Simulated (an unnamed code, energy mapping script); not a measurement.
# TiBr2 in the CdI2 structure: energy mapping under PBE+U (2.7 eV)

How strongly do the moments of TiBr2 in the CdI2 structure couple under PBE+U (2.7 eV)? The plan is to run several orders and fit a Heisenberg model.

Main program and level: unnamed code; PBE with U = 2.7 eV on Ti d, ortho-atomic projectors; plane waves, U on orthogonalised atomic orbitals unless named otherwise, collinear spin, no spin–orbit coupling.

Most raw output is cut from this account.

## 1. The structure

Symmetry: P-3m1, No. 164, trigonal system. The conventional cell has a = 3.855 Å, b = 3.855 Å, c = 5.937 Å, α = 90.00°, β = 90.00°, γ = 120.00°. Ti has 6 Br at 2.69 Å nearest. Nearest to Br lie 3 Ti at 2.69 Å. CdI2 prototype, lattice guessed from radii. Farther neighbours and most contacts between anions are not listed.

Structure file:

```cif
data_structure
_symmetry_space_group_name_H-M 'P 1'
_symmetry_Int_Tables_number 1
_cell_length_a 3.8551
_cell_length_b 3.8551
_cell_length_c 5.9366
_cell_angle_alpha 90.000
_cell_angle_beta 90.000
_cell_angle_gamma 120.000
_cell_volume 76.41
loop_
_atom_site_label
_atom_site_type_symbol
_atom_site_fract_x
_atom_site_fract_y
_atom_site_fract_z
_atom_site_occupancy
Ti1 Ti 0.00000 0.00000 0.00000 1
Br2 Br 0.33333 0.66667 0.25366 1
Br3 Br 0.66667 0.33333 0.74634 1
```

This cell was built for the study (CdI2 prototype, lattice guessed from radii), not taken from an experiment; the compound need not form in this structure.

The cell was relaxed beforehand in the unnamed code under PBEsol with U = 3 eV on Ti d, ortho-atomic projectors, D3(BJ) dispersion, from parallel moments.

A Hubbard U penalises fractional filling of the shell. It raises the cost of virtual hops to the neighbours, so couplings that rest on such hops usually weaken.

## 2. Seed run in the crystal's own cell

A corrected shell can settle in several orbital fillings. One parallel run, with an occupation width a fifth wider than the orders use, therefore is to supply the occupation matrices. All orders start from them.

Contents of input.yaml:

```yaml
crystal:
  lattice:
    - [3.855126754, 0.0, 0.0]
    - [-1.927563377, 3.338637704, 0.0]
    - [0.0, 0.0, 5.936630439]
  atoms:
    - { symbol: Ti, position: [0.0, 0.0, 0.0], spin: 1.0 }
    - { symbol: Br, position: [0.333333333, 0.666666667, 0.253661965] }
    - { symbol: Br, position: [0.666666667, 0.333333333, 0.746338035] }
magnetization:
  spin_polarized: true
kpoints:
  mp_grid: { grid: [8, 8, 5] }
hamiltonian:
  xc: pbe
  hubbard:
    sites: [{ species: Ti, l: d, u_eff: 2.7 }]
    projectors: ortho-atomic
scf:
  occupations: { method: fermi_dirac, width: 0.06 }
output:
  eigenvalues: true
```

Started as:

```
$ dft run input.yaml --threads 4 --pin off --max-ram 8192MiB --backend cpu --events-out ev --progress --plain --runs-dir out
```

Run time: 8.9 s. Hardware: 4 threads of Arm Neoverse V2, shared host; peak memory 0.82 GiB.

This step gave:

```yaml
final_state: ferromagnetic
electrons_in_the_corrected_shells: 2.718 e
largest_moment: 1.614 μB
```

## 3. Parallel start in cell A (6 atoms)

The parallel order is the zero of energy for this cell and mesh.

Contents of input.yaml:

```yaml
crystal:
  lattice:
    - [-3.855126754, 0.0, 0.0]
    - [0.0, 0.0, -5.936630439]
    - [0.0, -6.677275408, 0.0]
  atoms:
    - { symbol: Ti, position: [0.5, 0.0, 0.5], spin: 1.0 }
    - { symbol: Ti, position: [0.0, 0.0, 0.0], spin: 1.0 }
    - { symbol: Br, position: [0.500000001, 0.746338035, 0.166666666] }
    - { symbol: Br, position: [0.0, 0.746338035, 0.666666666] }
    - { symbol: Br, position: [0.0, 0.253661965, 0.333333334] }
    - { symbol: Br, position: [0.499999999, 0.253661965, 0.833333334] }
magnetization:
  spin_polarized: true
kpoints:
  mp_grid: { grid: [7, 5, 4] }
hamiltonian:
  xc: pbe
  hubbard:
    sites:
      - { species: Ti, l: d, u_eff: 2.7 }
      - { site: 0, l: d, u_eff: 2.7, starting_ns: [{ spin: up, occupation_matrix: ti1_major }, { spin: down, occupation_matrix: ti1_minor }] }
      - { site: 1, l: d, u_eff: 2.7, starting_ns: [{ spin: up, occupation_matrix: ti1_major }, { spin: down, occupation_matrix: ti1_minor }] }
    projectors: ortho-atomic
    occupation_matrices:
      ti1_major:
        matrix:
          - [0.058, 0.0, 0.0, 0.0, 0.0]
          - [0.0, 0.555, 0.0, 0.0, -0.409]
          - [0.0, 0.0, 0.555, -0.409, 0.0]
          - [0.0, 0.0, -0.409, 0.588, 0.0]
          - [0.0, -0.409, 0.0, 0.0, 0.588]
      ti1_minor:
        matrix:
          - [0.036, 0.0, 0.0, 0.0, 0.0]
          - [0.0, 0.098, 0.0, 0.0, 0.05]
          - [0.0, 0.0, 0.098, 0.05, 0.0]
          - [0.0, 0.0, 0.05, 0.071, 0.0]
          - [0.0, 0.05, 0.0, 0.0, 0.071]
scf:
  occupations: { method: fermi_dirac, width: 0.05 }
output:
  eigenvalues: true
```

It took 10 s on 4 threads; peak memory 0.72 GiB.

Spin moment in the sphere by atom:

| atom | spin moment in the sphere (μB) |
| --- | --- |
| Ti1 | 1.61 |
| Ti2 | 1.61 |
| Br3 | -0.01 |
| Br4 | -0.01 |
| Br5 | -0.01 |
| Br6 | -0.01 |

The run ends ferromagnetic.

## 4. Order 2: compensated +−, cell A of 6 atoms

This order reverses 4 of the 6 neighbours at 3.85 Å, 0 of the 2 neighbours at 5.94 Å and 4 of the 6 neighbours at 6.68 Å, counted for an average magnetic atom.

Edit input.yaml of step 3 so:

```diff
@@ -7,3 +7,3 @@
     - { symbol: Ti, position: [0.5, 0.0, 0.5], spin: 1.0 }
-    - { symbol: Ti, position: [0.0, 0.0, 0.0], spin: 1.0 }
+    - { symbol: Ti, position: [0.0, 0.0, 0.0], spin: -1.0 }
     - { symbol: Br, position: [0.500000001, 0.746338035, 0.166666666] }
@@ -22,3 +22,3 @@
       - { site: 0, l: d, u_eff: 2.7, starting_ns: [{ spin: up, occupation_matrix: ti1_major }, { spin: down, occupation_matrix: ti1_minor }] }
-      - { site: 1, l: d, u_eff: 2.7, starting_ns: [{ spin: up, occupation_matrix: ti1_major }, { spin: down, occupation_matrix: ti1_minor }] }
+      - { site: 1, l: d, u_eff: 2.7, starting_ns: [{ spin: up, occupation_matrix: ti1_minor }, { spin: down, occupation_matrix: ti1_major }] }
     projectors: ortho-atomic
```

It took 13 s on 4 threads; peak memory 0.74 GiB; 51 s of CPU time.

Spin moment in the sphere by atom:

| atom | spin moment in the sphere (μB) |
| --- | --- |
| Ti1 | 1.58 |
| Ti2 | -1.58 |
| Br3 | 0.00 |
| Br4 | 0.00 |
| Br5 | 0.00 |
| Br6 | 0.00 |

The run ends antiferromagnetic, 25.99 meV a magnetic atom below the parallel order of its cell.

## 5. Run 3 (parallel; cell B, 6 atoms)

A new cell needs its own zero of energy.

This run holds the same structure in another cell (b 5.937 → 3.855 Å, c 6.677 → 11.873 Å, γ 90.0 → 120.0°).

Contents of input.yaml:

```yaml
crystal:
  lattice:
    - [3.855126754, 0.0, 0.0]
    - [-1.927563377, 3.338637704, 0.0]
    - [0.0, 0.0, 11.873260878]
  atoms:
    - { symbol: Ti, position: [0.0, 0.0, 0.0], spin: 1.0 }
    - { symbol: Ti, position: [0.0, 0.0, 0.5], spin: 1.0 }
    - { symbol: Br, position: [0.333333333, 0.666666667, 0.126830982] }
    - { symbol: Br, position: [0.333333333, 0.666666667, 0.626830982] }
    - { symbol: Br, position: [0.666666667, 0.333333333, 0.373169018] }
    - { symbol: Br, position: [0.666666667, 0.333333333, 0.873169018] }
magnetization:
  spin_polarized: true
kpoints:
  mp_grid: { grid: [8, 8, 3] }
hamiltonian:
  xc: pbe
  hubbard:
    sites:
      - { species: Ti, l: d, u_eff: 2.7 }
      - { site: 0, l: d, u_eff: 2.7, starting_ns: [{ spin: up, occupation_matrix: ti1_major }, { spin: down, occupation_matrix: ti1_minor }] }
      - { site: 1, l: d, u_eff: 2.7, starting_ns: [{ spin: up, occupation_matrix: ti1_major }, { spin: down, occupation_matrix: ti1_minor }] }
    projectors: ortho-atomic
    occupation_matrices:
      ti1_major:
        matrix:
          - [0.058, 0.0, 0.0, 0.0, 0.0]
          - [0.0, 0.555, 0.0, 0.0, -0.409]
          - [0.0, 0.0, 0.555, -0.409, 0.0]
          - [0.0, 0.0, -0.409, 0.588, 0.0]
          - [0.0, -0.409, 0.0, 0.0, 0.588]
      ti1_minor:
        matrix:
          - [0.036, 0.0, 0.0, 0.0, 0.0]
          - [0.0, 0.098, 0.0, 0.0, 0.05]
          - [0.0, 0.0, 0.098, 0.05, 0.0]
          - [0.0, 0.0, 0.05, 0.071, 0.0]
          - [0.0, 0.05, 0.0, 0.0, 0.071]
scf:
  occupations: { method: fermi_dirac, width: 0.05 }
output:
  eigenvalues: true
```

Run time: 5.7 s. Hardware: 4 threads; peak memory 0.62 GiB.

The run ends ferromagnetic. For each magnetic atom its energy differs from the parallel run of the first cell by 0.03 meV, an error that one common reference would have brought in.

## 6. Run 4 (compensated +−; cell B, 6 atoms)

This order reverses 0 of the 6 neighbours at 3.85 Å, 2 of the 2 neighbours at 5.94 Å and 0 of the 6 neighbours at 6.68 Å, counted for an average magnetic atom.

Edit input.yaml of step 5 so:

```diff
@@ -7,3 +7,3 @@
     - { symbol: Ti, position: [0.0, 0.0, 0.0], spin: 1.0 }
-    - { symbol: Ti, position: [0.0, 0.0, 0.5], spin: 1.0 }
+    - { symbol: Ti, position: [0.0, 0.0, 0.5], spin: -1.0 }
     - { symbol: Br, position: [0.333333333, 0.666666667, 0.126830982] }
@@ -22,3 +22,3 @@
       - { site: 0, l: d, u_eff: 2.7, starting_ns: [{ spin: up, occupation_matrix: ti1_major }, { spin: down, occupation_matrix: ti1_minor }] }
-      - { site: 1, l: d, u_eff: 2.7, starting_ns: [{ spin: up, occupation_matrix: ti1_major }, { spin: down, occupation_matrix: ti1_minor }] }
+      - { site: 1, l: d, u_eff: 2.7, starting_ns: [{ spin: up, occupation_matrix: ti1_minor }, { spin: down, occupation_matrix: ti1_major }] }
     projectors: ortho-atomic
```

It took 2.9 s on 4 threads; peak memory 0.59 GiB; 11 s of CPU time.

The run ends antiferromagnetic, 0.13 meV a magnetic atom above the parallel order of its cell.

## 7. Parallel start in cell C (6 atoms)

The parallel order again, as the reference for this cell.

This run holds the same structure in another cell (b 3.855 → 6.677 Å, c 11.873 → 7.079 Å, α 90.0 → 118.1°, β 90.0 → 105.8°, γ 120.0 → 90.0°).

Contents of input.yaml:

```yaml
crystal:
  lattice:
    - [-3.855126754, 0.0, 0.0]
    - [0.0, 6.677275408, 0.0]
    - [1.927563377, -3.338637704, -5.936630439]
  atoms:
    - { symbol: Ti, position: [0.0, 0.0, 0.0], spin: 1.0 }
    - { symbol: Ti, position: [0.5, 0.5, 0.0], spin: 1.0 }
    - { symbol: Br, position: [0.873169018, 0.206502351, 0.746338035] }
    - { symbol: Br, position: [0.373169018, 0.706502351, 0.746338035] }
    - { symbol: Br, position: [0.126830982, 0.793497649, 0.253661965] }
    - { symbol: Br, position: [0.626830982, 0.293497649, 0.253661965] }
magnetization:
  spin_polarized: true
kpoints:
  mp_grid: { grid: [8, 5, 8] }
hamiltonian:
  xc: pbe
  hubbard:
    sites:
      - { species: Ti, l: d, u_eff: 2.7 }
      - { site: 0, l: d, u_eff: 2.7, starting_ns: [{ spin: up, occupation_matrix: ti1_major }, { spin: down, occupation_matrix: ti1_minor }] }
      - { site: 1, l: d, u_eff: 2.7, starting_ns: [{ spin: up, occupation_matrix: ti1_major }, { spin: down, occupation_matrix: ti1_minor }] }
    projectors: ortho-atomic
    occupation_matrices:
      ti1_major:
        matrix:
          - [0.058, 0.0, 0.0, 0.0, 0.0]
          - [0.0, 0.555, 0.0, 0.0, -0.409]
          - [0.0, 0.0, 0.555, -0.409, 0.0]
          - [0.0, 0.0, -0.409, 0.588, 0.0]
          - [0.0, -0.409, 0.0, 0.0, 0.588]
      ti1_minor:
        matrix:
          - [0.036, 0.0, 0.0, 0.0, 0.0]
          - [0.0, 0.098, 0.0, 0.0, 0.05]
          - [0.0, 0.0, 0.098, 0.05, 0.0]
          - [0.0, 0.0, 0.05, 0.071, 0.0]
          - [0.0, 0.05, 0.0, 0.0, 0.071]
scf:
  occupations: { method: fermi_dirac, width: 0.05 }
output:
  eigenvalues: true
```

Wall time 21 s (4 threads); peak memory 1.1 GiB; 79 s of CPU time.

The run ends ferromagnetic. For each magnetic atom its energy differs from the parallel run of the first cell by 0.00 meV, an error that one common reference would have brought in.

## 8. Order 6: compensated +−, cell C of 6 atoms

This order reverses 4 of the 6 neighbours at 3.85 Å, 2 of the 2 neighbours at 5.94 Å and 4 of the 6 neighbours at 6.68 Å, counted for an average magnetic atom.

Edit input.yaml of step 7 so:

```diff
@@ -7,3 +7,3 @@
     - { symbol: Ti, position: [0.0, 0.0, 0.0], spin: 1.0 }
-    - { symbol: Ti, position: [0.5, 0.5, 0.0], spin: 1.0 }
+    - { symbol: Ti, position: [0.5, 0.5, 0.0], spin: -1.0 }
     - { symbol: Br, position: [0.873169018, 0.206502351, 0.746338035] }
@@ -22,3 +22,3 @@
       - { site: 0, l: d, u_eff: 2.7, starting_ns: [{ spin: up, occupation_matrix: ti1_major }, { spin: down, occupation_matrix: ti1_minor }] }
-      - { site: 1, l: d, u_eff: 2.7, starting_ns: [{ spin: up, occupation_matrix: ti1_major }, { spin: down, occupation_matrix: ti1_minor }] }
+      - { site: 1, l: d, u_eff: 2.7, starting_ns: [{ spin: up, occupation_matrix: ti1_minor }, { spin: down, occupation_matrix: ti1_major }] }
     projectors: ortho-atomic
```

The job ended after 25 s (4 threads; peak memory 1.1 GiB; 1.7 min of CPU time).

The run ends antiferromagnetic, 25.97 meV a magnetic atom below the parallel order of its cell.

## 9. Run 7 (parallel; cell D, 9 atoms)

Contents of input.yaml:

```yaml
crystal:
  lattice:
    - [-3.855126754, 0.0, 0.0]
    - [0.0, 0.0, -5.936630439]
    - [1.927563377, -10.015913112, 0.0]
  atoms:
    - { symbol: Ti, position: [0.333333333, 0.0, 0.666666667], spin: 1.0 }
    - { symbol: Ti, position: [0.666666667, 0.0, 0.333333333], spin: 1.0 }
    - { symbol: Ti, position: [0.0, 0.0, 0.0], spin: 1.0 }
    - { symbol: Br, position: [0.222222223, 0.746338035, 0.444444444] }
    - { symbol: Br, position: [0.555555556, 0.746338035, 0.111111111] }
    - { symbol: Br, position: [0.888888889, 0.746338035, 0.777777778] }
    - { symbol: Br, position: [0.777777777, 0.253661965, 0.555555556] }
    - { symbol: Br, position: [0.111111111, 0.253661965, 0.222222222] }
    - { symbol: Br, position: [0.444444444, 0.253661965, 0.888888889] }
magnetization:
  spin_polarized: true
kpoints:
  mp_grid: { grid: [7, 5, 7] }
hamiltonian:
  xc: pbe
  hubbard:
    sites:
      - { species: Ti, l: d, u_eff: 2.7 }
      - { site: 0, l: d, u_eff: 2.7, starting_ns: [{ spin: up, occupation_matrix: ti1_major }, { spin: down, occupation_matrix: ti1_minor }] }
      - { site: 1, l: d, u_eff: 2.7, starting_ns: [{ spin: up, occupation_matrix: ti1_major }, { spin: down, occupation_matrix: ti1_minor }] }
      - { site: 2, l: d, u_eff: 2.7, starting_ns: [{ spin: up, occupation_matrix: ti1_major }, { spin: down, occupation_matrix: ti1_minor }] }
    projectors: ortho-atomic
    occupation_matrices:
      ti1_major:
        matrix:
          - [0.058, 0.0, 0.0, 0.0, 0.0]
          - [0.0, 0.555, 0.0, 0.0, -0.409]
          - [0.0, 0.0, 0.555, -0.409, 0.0]
          - [0.0, 0.0, -0.409, 0.588, 0.0]
          - [0.0, -0.409, 0.0, 0.0, 0.588]
      ti1_minor:
        matrix:
          - [0.036, 0.0, 0.0, 0.0, 0.0]
          - [0.0, 0.098, 0.0, 0.0, 0.05]
          - [0.0, 0.0, 0.098, 0.05, 0.0]
          - [0.0, 0.0, 0.05, 0.071, 0.0]
          - [0.0, 0.05, 0.0, 0.0, 0.071]
scf:
  occupations: { method: fermi_dirac, width: 0.05 }
output:
  eigenvalues: true
```

Elapsed: 40 s, on 4 threads; peak memory 1.6 GiB.

The run ends ferromagnetic. For each magnetic atom its energy differs from the parallel run of the first cell by -0.01 meV, an error that one common reference would have brought in.

(Continued in part 2 of 2.)

[Logs and program files are shortened in this print: banners, set-up blocks, solver, clock and traceback lines can be left out without a mark of their own.]

[Logs are printed without paths, hosts, clocks, repeated set-up lines and the standing remarks that a program may print on its own settings, such as how far it seeks lower states.]

[Hosts, paths, dates, database ids (printed as entryN), source tags and the programs' standing remarks are cut or masked in the printed files.]

[Where a cell is said to come from a database of computed structures, the database is the Materials Project.]
